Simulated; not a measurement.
# Photoemission of amorphous SiO

How wide do site differences make the core lines of amorphous SiO?

Program: an electronic-structure code. Level of theory: DFT, LDA, plane-wave PAW, default files, scalar-relativistic. Results are calculated unless marked as measured.

Most raw output is cut from this account.

## Step 1: The structure

The cell holds 30 atoms: 15 Si and 15 O. Its edges and angles: a = 7.993 Å, b = 7.993 Å, c = 7.993 Å, α = 90.0°, β = 90.0°, γ = 90.0°. How the cell was made: glass; density 2.15 g/cm³; hottest run set to 3400 K; random start, relaxed, three short dynamics runs, relaxed.

## Step 2: Relaxation

Random starting positions are first pushed apart, with loose settings.

Input file input.yaml:

```yaml
crystal:
  lattice:
    - [7.9933902033, 0.0, 0.0]
    - [0.0, 7.9933902033, 0.0]
    - [0.0, 0.0, 7.9933902033]
  atoms:
    - { symbol: Si, position: [0.0856491671, 0.2368105066, 0.8012744652] }
    - { symbol: Si, position: [0.5821620361, 0.0941286422, 0.4331269402] }
    - { symbol: Si, position: [0.4790512981, 0.1597389146, 0.7345771514] }
    - { symbol: Si, position: [0.1136720199, 0.3912281905, 0.5167401826] }
    - { symbol: Si, position: [0.4306280204, 0.5867985714, 0.7378377873] }
    - { symbol: Si, position: [0.6962159967, 0.292720749, 0.0014900835] }
    - { symbol: Si, position: [0.8917110704, 0.5851629399, 0.4713096652] }
    - { symbol: Si, position: [0.7732770096, 0.0303460077, 0.7069650957] }
[... 18 atom lines left out ...]
    - { symbol: O, position: [0.6861509613, 0.5609786443, 0.6637430302] }
    - { symbol: O, position: [0.5624684694, 0.666376925, 0.3239121955] }
    - { symbol: O, position: [0.390948789, 0.3565715039, 0.7189069302] }
    - { symbol: O, position: [0.8940218566, 0.4011253999, 0.2703608141] }
kpoints:
  mp_grid: { grid: [1, 1, 1] }
scf:
  occupations: { method: fermi_dirac, width: 0.1 }
  n_extra_bands: 21
hamiltonian:
  xc: lda
  pseudopotentials: { kind: paw }
output:
  forces: true
basis:
  ecutwfc: 320
relax:
  f_tol: 0.2
  max_steps: 25
```

Run with:

```bash
> dft run input.yaml --threads 3 --pin off --max-ram 8192MiB --backend cpu --events-out ev --progress --plain --runs-dir out
```

The job ended after 26 s (3 threads of Intel Xeon at 2.80GHz (Skylake/Cascade Lake), shared host; peak memory 0.4 GiB).

The run stopped before the relaxation met all its tests.

The program's message: “Error: geometry relaxation did not converge after 25 steps: max|allowed force component| = 5.14e-1 eV/Å (threshold 2.0e-1). Raise `relax.max_steps` over both its present limit and 25, loosen `relax.f_ …”

## Step 3: Dynamics at 3400 K

A short run with the thermostat set to 3400 K, starting from rest and too brief to equilibrate, lets the random network rearrange; the cutoff and mesh are cut down, since only a plausible structure is wanted. It starts from the last accepted geometry of the run before, which hadn't met its force target.

Input file input.yaml:

```yaml
crystal:
  lattice:
    - [7.9933902033, 0.0, 0.0]
    - [0.0, 7.9933902033, 0.0]
    - [0.0, 0.0, 7.9933902033]
  atoms:
    - { symbol: Si, position: [-0.00082243, 0.28997421, 0.82697689] }
    - { symbol: Si, position: [0.63004956, 0.08744237, 0.54160736] }
    - { symbol: Si, position: [0.51715491, 0.21160221, 0.79233052] }
    - { symbol: Si, position: [0.08603308, 0.2753166, 0.30734969] }
    - { symbol: Si, position: [0.43666153, 0.573542, 0.77988886] }
    - { symbol: Si, position: [0.68279151, 0.29963444, 0.00818514] }
    - { symbol: Si, position: [1.00869091, 0.6691849, 0.37053402] }
    - { symbol: Si, position: [0.92294331, 0.07101255, 0.62750934] }
[... 18 atom lines left out ...]
    - { symbol: O, position: [0.58254994, 0.56922431, 0.63031641] }
    - { symbol: O, position: [0.63644347, 0.71249656, 0.19081941] }
    - { symbol: O, position: [0.37775524, 0.37389442, 0.78714086] }
    - { symbol: O, position: [1.00158178, 0.46205126, 0.35057678] }
kpoints:
  mp_grid: { grid: [1, 1, 1] }
scf:
  occupations: { method: fermi_dirac, width: 0.1 }
  n_extra_bands: 21
hamiltonian:
  xc: lda
  pseudopotentials: { kind: paw }
output:
  forces: true
basis:
  ecutwfc: 320
md:
  timestep: 1.5
  n_steps: 150
  ensemble: nvt_langevin
  temperature: 3400
  seed: 0
```

It took 2.2 min on 3 threads; peak memory 0.44 GiB.

The trajectory, sampled:

| time (fs) | T (K) | potential (meV/atom) |
| --- | --- | --- |
| 0.0 | 0 | 0.0 |
| 15.0 | 706 | 40.9 |
| 30.0 | 1094 | 107.6 |
| 45.0 | 1327 | 140.2 |
| 60.0 | 1621 | 168.6 |
| 75.0 | 1573 | 228.9 |
| 90.0 | 2136 | 194.7 |
| 105.0 | 2125 | 258.2 |
| 120.0 | 2922 | 271.8 |
| 135.0 | 2068 | 401.0 |
| 150.0 | 2381 | 366.9 |
| 165.0 | 2297 | 331.8 |
| 180.0 | 2994 | 256.7 |
| 195.0 | 2710 | 266.8 |
| 210.0 | 3138 | 265.6 |
| 225.0 | 2142 | 301.5 |

Mean square displacement at the end: Si 0.48 Å², O 0.71 Å².

Positions (Å) and forces (eV/Å) at 225.0 fs:

```xyz
30
Lattice="7.993 0.000 0.000 0.000 7.993 0.000 0.000 0.000 7.993" Properties=species:S:1:pos:R:3:forces:R:3 pbc="T T T"
Si    0.490    4.292    6.003   -1.515   -0.167   -1.544
Si    5.688    0.484    4.015    1.325    1.268    0.969
Si    4.027    2.083    6.031    0.934    0.678   -0.257
Si    0.903    2.751    1.527   -0.472   -4.564   -1.067
Si    3.834    4.964    5.741   -1.989   -1.388   -4.730
Si    6.449    2.116   -0.775    1.142    0.134    2.857
Si    8.474    5.607    2.654   -0.046   -0.233   -1.086
Si    8.368    0.494    3.925    0.603   -0.566   -0.174
Si    2.007    6.625    5.157   -0.314   -2.112    3.417
Si    6.383    7.291    1.366    5.219   -4.901    4.370
Si    2.060    6.561    0.644    0.118    0.730    0.348
Si    4.680    4.817    8.782   -2.653    1.705   -3.812
Si    4.415    0.419    2.144   -0.744    1.156   -1.576
Si    5.734    3.246    4.541   -0.981    1.446    0.799
Si    3.503    2.602    2.358   -1.276   -0.062    0.464
O     7.214    3.876    4.893    2.487    0.417    1.228
O     9.998    7.879    4.112   -0.690   -0.124    1.292
O     3.008    5.213    0.586    0.438    0.977    2.512
O     4.412    3.300    1.204    1.496    0.413   -0.639
O     7.220    2.628    0.807   -0.447   -1.656   -3.766
O     5.576    8.150    0.471   -4.026    3.767   -2.605
O     8.755    1.328    2.647   -0.136    2.305   -1.711
O     1.641    7.048    7.041    1.118   -0.581   -0.230
O     3.112    7.668    1.735   -2.116   -2.682   -2.427
O     6.017    2.163    3.313   -0.239   -0.759    0.940
O     4.562    5.199    7.029    4.934    0.100    5.207
O     4.999    4.873    4.479   -1.261   -1.978    0.373
O     5.972    5.605    1.458   -1.943    0.018   -1.145
O     2.918    3.407    6.141    1.167    1.457   -1.199
O     8.282    3.991    2.202   -0.132    5.199    3.194
```

From the last frames. Table of pair distribution g(r) by r; read off at these points:

| r (Å) | Si–Si | Si–O | O–O |
| --- | --- | --- | --- |
| 0.03 | 0 | 0 | 0 |
| 0.24 | 0 | 0 | 0 |
| 0.38 | 0 | 0 | 0 |
| 0.59 | 0 | 0 | 0 |
| 0.80 | 0 | 0 | 0 |
| 1.01 | 0 | 0 | 0 |
| 1.15 | 0 | 0 | 0 |
| 1.36 | 0 | 0 | 0 |
| 1.57 | 0 | 3.65 | 0 |
| 1.78 | 0 | 3.96 | 0 |
| 1.92 | 0 | 1.05 | 0 |
| 2.13 | 0 | 0 | 0.284 |
| 2.34 | 1.18 | 0 | 0.118 |
| 2.48 | 0.524 | 0.209 | 1.47 |
| 2.62 | 1.78 | 0.141 | 2.25 |
| 2.69 | 1.07 | 0.267 | 1.51 |
| 2.90 | 1.38 | 0.613 | 2.45 |
| 3.04 | 2.09 | 0.732 | 1.19 |
| 3.11 | 1.40 | 0.400 | 1.20 |
| 3.25 | 0.793 | 1.16 | 0.916 |
| 3.46 | 1.19 | 1.80 | 0.377 |
| 3.67 | 0.814 | 1.65 | 0.670 |
| 3.81 | 1.02 | 1.22 | 0.489 |
| 4.02 | 0.279 | 1.02 | 0.679 |
| 4.16 | 1.53 | 1.17 | 0.708 |
| 4.23 | 1.15 | 0.811 | 0.469 |
| 4.30 | 1.67 | 0.960 | 0.837 |
| 4.44 | 1.08 | 1.28 | 0.818 |
| 4.58 | 0.677 | 0.569 | 1.75 |
| 4.79 | 0.816 | 1.04 | 0.563 |
| 5.00 | 1.39 | 0.775 | 1.08 |
| 5.07 | 1.41 | 0.741 | 1.03 |
| 5.21 | 0.523 | 1.41 | 1.81 |
| 5.35 | 0.789 | 0.846 | 0.902 |
| 5.56 | 1.11 | 0.794 | 0.919 |

Beyond half the shortest lattice vector, 4.0 Å, g(r) counts periodic images.

This step gave:

```
free energy             : -17450.4806 eV
energy at zero smearing : -17450.3178 eV
smearing term TS        : 0.3256 eV
Fermi energy            : 4.114 eV
gap by band count       : 0.1676 eV
symmetry operations     : 1
```

## Step 4: Dynamics at 1870 K

A short run with the thermostat set to 1870 K, starting from rest and too brief to equilibrate, lets it settle further; the cutoff and mesh are cut down, since only a plausible structure is wanted.

Input file input.yaml:

```yaml
crystal:
  lattice:
    - [7.9933902033, 0.0, 0.0]
    - [0.0, 7.9933902033, 0.0]
    - [0.0, 0.0, 7.9933902033]
  atoms:
    - { symbol: Si, position: [0.0612589804, 0.5369475692, 0.7509825415] }
    - { symbol: Si, position: [0.7115962278, 0.0605328817, 0.5022656486] }
    - { symbol: Si, position: [0.5037723275, 0.2605761428, 0.754459014] }
    - { symbol: Si, position: [0.1129759168, 0.3441458275, 0.191069637] }
    - { symbol: Si, position: [0.4796714473, 0.6210599256, 0.7182275545] }
    - { symbol: Si, position: [0.8067903571, 0.2647643602, -0.0969382646] }
    - { symbol: Si, position: [1.0601667717, 0.7014953977, 0.3320142817] }
    - { symbol: Si, position: [1.0468327058, 0.0617628764, 0.4910603489] }
[... 18 atom lines left out ...]
    - { symbol: O, position: [0.6253294239, 0.609595327, 0.5603284527] }
    - { symbol: O, position: [0.7471589623, 0.7012045543, 0.1824234121] }
    - { symbol: O, position: [0.3650334386, 0.4262034369, 0.768232702] }
    - { symbol: O, position: [1.0361600184, 0.4992602508, 0.2755241907] }
kpoints:
  mp_grid: { grid: [1, 1, 1] }
scf:
  occupations: { method: fermi_dirac, width: 0.1 }
  n_extra_bands: 21
hamiltonian:
  xc: lda
  pseudopotentials: { kind: paw }
output:
  forces: true
basis:
  ecutwfc: 320
md:
  timestep: 1.5
  n_steps: 120
  ensemble: nvt_langevin
  temperature: 1870
  seed: 0
```

It took 1.9 min on 3 threads; peak memory 0.41 GiB.

The trajectory, sampled:

| time (fs) | T (K) | potential (meV/atom) |
| --- | --- | --- |
| 0.0 | 0 | 0.0 |
| 12.0 | 1470 | -147.7 |
| 24.0 | 2002 | -174.0 |
| 36.0 | 1645 | -165.3 |
| 48.0 | 1382 | -155.5 |
| 60.0 | 1739 | -187.5 |
| 72.0 | 1357 | -163.2 |
| 84.0 | 1821 | -189.8 |
| 96.0 | 1691 | -185.3 |
| 108.0 | 1408 | -162.9 |
| 120.0 | 1873 | -167.5 |
| 132.0 | 1838 | -180.7 |
| 144.0 | 1866 | -179.2 |
| 156.0 | 1809 | -174.1 |
| 168.0 | 1767 | -161.5 |
| 180.0 | 2283 | -196.3 |

Mean square displacement at the end: Si 0.61 Å², O 0.62 Å².

Positions (Å) and forces (eV/Å) at 180.0 fs:

```xyz
30
Lattice="7.993 0.000 0.000 0.000 7.993 0.000 0.000 0.000 7.993" Properties=species:S:1:pos:R:3:forces:R:3 pbc="T T T"
Si    0.709    4.556    6.463    0.167    0.627   -0.672
Si    5.510    0.663    3.819    1.908    0.286    0.167
Si    3.809    2.679    5.606    0.808   -0.292    0.530
Si    1.540    2.839    1.336   -0.275    1.645   -2.972
Si    4.178    5.559    5.063   -1.447   -1.629   -2.078
Si    7.104    1.655   -0.778    1.201    0.589   -0.784
Si    8.640    5.963    1.404   -0.989   -1.060    0.671
Si    8.689   -0.017    2.941   -0.744    1.535   -1.045
Si    2.070    6.856    5.522   -0.402   -0.057    0.372
Si    6.353    6.396    2.253    0.419    0.065    0.214
Si    2.343    7.185    0.420    0.083   -1.834    0.261
Si    4.553    5.061    7.914   -1.500    2.197   -0.284
Si    4.776    0.847    1.592    2.540    0.397   -1.337
Si    6.325    3.425    4.893   -3.488    1.728    1.276
Si    3.855    2.884    1.456   -0.747    0.625    0.030
O     7.734    4.145    5.144    1.412    0.803    1.144
O     9.696    7.850    4.213    0.380    0.205    0.810
O     3.005    5.764   -0.044    1.983   -2.103    0.767
O     4.245    3.473   -0.081    0.664    0.352   -0.484
O     8.675    2.609   -0.319   -0.652    0.489    1.269
O     5.888    9.205    0.160   -0.846   -0.341    2.250
O     9.066    1.433    1.866   -0.811   -2.902    2.637
O     2.042    7.763    6.989   -1.026    1.105   -3.598
O     3.622    7.939    0.945    0.746    0.505    1.150
O     6.563    2.140    4.055   -0.774   -3.163   -2.585
O     4.961    5.643    6.437    1.631   -0.342    2.318
O     5.186    4.606    4.092    1.652   -0.083    0.357
O     5.609    5.435    1.104   -1.256   -0.143   -1.102
O     3.073    4.087    5.252    0.160    0.765    0.577
O     9.240    4.411    1.796   -0.799    0.030    0.142
```

From the last frames. Table of pair distribution g(r) by r; read off at these points:

| r (Å) | Si–Si | Si–O | O–O |
| --- | --- | --- | --- |
| 0.03 | 0 | 0 | 0 |
| 0.17 | 0 | 0 | 0 |
| 0.31 | 0 | 0 | 0 |
| 0.45 | 0 | 0 | 0 |
| 0.66 | 0 | 0 | 0 |
| 0.80 | 0 | 0 | 0 |
| 0.94 | 0 | 0 | 0 |
| 1.08 | 0 | 0 | 0 |
| 1.22 | 0 | 0 | 0 |
| 1.36 | 0 | 0 | 0 |
| 1.50 | 0 | 0 | 0 |
| 1.64 | 0 | 11.6 | 0 |
| 1.85 | 0 | 2.91 | 0 |
| 1.99 | 0 | 0 | 0 |
| 2.13 | 0.284 | 0 | 0 |
| 2.27 | 0.125 | 0.500 | 0 |
| 2.34 | 2.23 | 0 | 0.706 |
| 2.41 | 0.665 | 0 | 0.222 |
| 2.55 | 0.991 | 0.149 | 2.38 |
| 2.69 | 0.801 | 0.223 | 2.67 |
| 2.90 | 1.53 | 0.920 | 1.61 |
| 3.04 | 2.02 | 0.872 | 0.418 |
| 3.11 | 2.53 | 1.67 | 1.73 |
| 3.18 | 1.08 | 1.08 | 0.829 |
| 3.32 | 0.702 | 1.49 | 0.643 |
| 3.46 | 1.40 | 0.781 | 0.485 |
| 3.60 | 0.348 | 1.19 | 0.697 |
| 3.74 | 0.646 | 1.06 | 0.876 |
| 3.88 | 1.67 | 1.09 | 0.643 |
| 3.95 | 0.537 | 1.07 | 0.331 |
| 4.09 | 0.309 | 1.62 | 0.848 |
| 4.23 | 1.12 | 1.59 | 1.19 |
| 4.37 | 1.72 | 1.17 | 0.980 |
| 4.44 | 2.19 | 0.966 | 1.24 |
| 4.51 | 1.11 | 0.983 | 1.36 |
| 4.65 | 0.567 | 1.12 | 1.22 |
| 4.79 | 1.07 | 0.830 | 1.24 |
| 4.93 | 0.876 | 1.06 | 0.850 |
| 5.14 | 1.29 | 0.855 | 0.684 |
| 5.28 | 0.602 | 1.02 | 0.695 |
| 5.42 | 0.967 | 1.03 | 1.14 |
| 5.56 | 1.34 | 1.45 | 1.17 |

Beyond half the shortest lattice vector, 4.0 Å, g(r) counts periodic images.

This step gave:

```
free energy             : -17456.3688 eV
energy at zero smearing : -17456.2407 eV
smearing term TS        : 0.2562 eV
Fermi energy            : 4.403 eV
gap by band count       : 0.2032 eV
```

## Step 5: Dynamics at 300 K

A short run with the thermostat set to 300 K, starting from rest and too brief to equilibrate, lets it settle further; the cutoff and mesh are cut down, since only a plausible structure is wanted.

Input file input.yaml:

```yaml
crystal:
  lattice:
    - [7.9933902033, 0.0, 0.0]
    - [0.0, 7.9933902033, 0.0]
    - [0.0, 0.0, 7.9933902033]
  atoms:
    - { symbol: Si, position: [0.0886371504, 0.5700207102, 0.8085091328] }
    - { symbol: Si, position: [0.6893075813, 0.082930487, 0.477823815] }
    - { symbol: Si, position: [0.4765624914, 0.3351060604, 0.7013686973] }
    - { symbol: Si, position: [0.1926751447, 0.3551659318, 0.1671691252] }
    - { symbol: Si, position: [0.5226315865, 0.6954558518, 0.6334578315] }
    - { symbol: Si, position: [0.8886794824, 0.206988078, -0.0972824862] }
    - { symbol: Si, position: [1.0809348703, 0.7460315326, 0.1756457729] }
    - { symbol: Si, position: [1.0870586967, -0.0021653851, 0.3679486045] }
[... 18 atom lines left out ...]
    - { symbol: O, position: [0.6488440307, 0.5761776973, 0.5118776017] }
    - { symbol: O, position: [0.7016542249, 0.6799081679, 0.1381395187] }
    - { symbol: O, position: [0.3844164403, 0.5112858531, 0.6570972653] }
    - { symbol: O, position: [1.1559836646, 0.551817594, 0.2246743229] }
kpoints:
  mp_grid: { grid: [1, 1, 1] }
scf:
  occupations: { method: fermi_dirac, width: 0.1 }
  n_extra_bands: 21
hamiltonian:
  xc: lda
  pseudopotentials: { kind: paw }
output:
  forces: true
basis:
  ecutwfc: 320
md:
  timestep: 1.5
  n_steps: 80
  ensemble: nvt_langevin
  temperature: 300
  seed: 0
```

It took 69 s on 3 threads; peak memory 0.41 GiB; 2.6 min of CPU time.

The trajectory, sampled:

| time (fs) | T (K) | potential (meV/atom) |
| --- | --- | --- |
| 0.0 | 0 | 0.0 |
| 7.5 | 389 | -45.8 |
| 16.5 | 569 | -67.8 |
| 24.0 | 586 | -72.3 |
| 31.5 | 819 | -109.9 |
| 40.5 | 592 | -95.3 |
| 48.0 | 682 | -118.7 |
| 55.5 | 546 | -114.4 |
| 64.5 | 680 | -132.7 |
| 72.0 | 568 | -130.3 |
| 79.5 | 519 | -127.3 |
| 88.5 | 442 | -128.9 |
| 96.0 | 461 | -137.8 |
| 103.5 | 539 | -154.3 |
| 112.5 | 596 | -158.2 |
| 120.0 | 691 | -166.9 |

Mean square displacement at the end: Si 0.21 Å², O 0.17 Å².

Positions (Å) and forces (eV/Å) at 120.0 fs:

```xyz
30
Lattice="7.993 0.000 0.000 0.000 7.993 0.000 0.000 0.000 7.993" Properties=species:S:1:pos:R:3:forces:R:3 pbc="T T T"
Si    0.747    4.877    6.223    0.191    0.030   -0.066
Si    6.267    0.610    3.404    0.034    0.815   -0.033
Si    4.318    2.775    6.237   -0.901    0.934   -0.021
Si    1.197    2.955    1.126   -0.125    1.012   -0.187
Si    4.191    5.492    5.075    1.547    0.010    0.025
Si    7.008    1.682   -0.946    0.036   -0.587    0.658
Si    8.582    6.191    1.334    1.845   -1.135    0.212
Si    8.624    0.187    2.863   -0.482    1.897   -0.546
Si    2.002    6.859    5.176   -0.294    0.646    1.395
Si    6.531    6.463    2.088   -1.195    1.143    0.826
Si    2.504    7.030    0.253   -0.180   -1.062   -0.466
Si    4.674    5.288    7.931   -0.267   -0.383    0.578
Si    4.925    0.833    1.405   -0.679    0.042    0.083
Si    6.168    3.481    4.789    2.082   -0.291    0.598
Si    3.432    2.557    0.550    1.447   -0.708   -0.446
O     7.680    4.132    5.259   -1.028   -0.593    0.014
O     9.388    8.171    4.315    1.058   -0.864    0.391
O     3.081    5.463    0.174    0.247    0.824   -0.460
O     4.745    3.624    0.037   -0.628   -0.530   -1.482
O     8.166    2.434   -0.045   -0.258    0.679   -0.297
O     6.024    8.951    0.188    0.505    0.407   -0.907
O     9.093    1.752    2.181    0.113   -1.807    1.383
O     2.274    7.599    6.735    0.065   -0.403   -0.861
O     3.795    7.648    1.020    0.274    0.594    0.265
O     6.473    2.369    3.702   -0.121   -1.382   -0.538
O     5.125    5.890    6.504   -0.563   -0.296   -0.346
O     5.514    4.791    4.138   -2.271    1.683    0.387
O     5.557    5.468    1.255   -0.092    0.424   -0.484
O     3.368    4.135    5.611    0.337   -0.782    0.401
O     9.094    4.531    1.636   -0.695   -0.316   -0.076
```

The pair distribution g(r) has structure finer than the step of the table below, so its rows give means over 0.2 Å, whole bins alone (the curve runs from 0.0350 to 5.56 Å). Peaks (Å: height): Si–Si 2.55: 2.38, 2.83: 1.29, 3.04: 2.86, 3.25: 2.26, 3.88: 1.24, 4.44: 2.16, 4.72: 1.30; Si–O 1.64: 11.7, 3.11: 2.43; O–O 2.69: 4.99, 3.32: 1.05, 3.67: 1.92, 4.30: 1.57, 4.65: 2.15, 4.86: 1.28, 5.28: 1.27.

From the last frames. The pair distribution g(r) by r; means over each step:

| r (Å) | Si–Si | Si–O | O–O |
| --- | --- | --- | --- |
| 1.4 | 0 | 0 | 0 |
| 1.6 | 0 | 6.16 | 0 |
| 1.8 | 0 | 3.49 | 0 |
| 2.0 | 0 | 0.219 | 0 |
| 2.2 | 0.482 | 0.00630 | 0.0632 |
| 2.4 | 1.97 | 0 | 0.839 |
| 2.6 | 1.19 | 0.0506 | 2.91 |
| 2.8 | 0.768 | 0.462 | 2.56 |
| 3.0 | 1.69 | 0.919 | 0.760 |
| 3.2 | 1.14 | 1.64 | 0.361 |
| 3.4 | 0.663 | 0.961 | 0.365 |
| 3.6 | 0.403 | 0.926 | 0.855 |
| 3.8 | 0.681 | 1.15 | 0.703 |
| 4.0 | 0.859 | 1.09 | 0.553 |
| 4.2 | 0.889 | 1.39 | 1.31 |
| 4.4 | 1.60 | 1.10 | 0.826 |
| 4.6 | 1.16 | 1.01 | 1.66 |
| 4.8 | 0.880 | 0.679 | 1.19 |
| 5.0 | 0.864 | 0.954 | 0.668 |
| 5.2 | 0.954 | 1.10 | 0.958 |
| 5.4 | 0.976 | 1.03 | 0.762 |

Beyond half the shortest lattice vector, 4.0 Å, g(r) counts periodic images.

This step gave:

```yaml
free_energy: -17461.3752 eV
energy_at_zero_smearing: -17461.3669 eV
smearing_term_ts: 0.01658 eV
fermi_energy: 4.470 eV
gap_by_band_count: 1.053 eV
```

[end of part 1 of 3]

[Logs are printed without paths, hosts, clocks, repeated set-up lines and the standing remarks that a program may print on its own settings, such as how far it seeks lower states.]

[Hosts, paths, dates, database ids (printed as entryN), source tags and the programs' standing remarks are cut or masked in the printed files.]

[Maps of the electrostatic potential energy from the program leave out the sawtooth potential of an applied field or a dipole correction, so their vacuum need not be flat; work functions include it.]
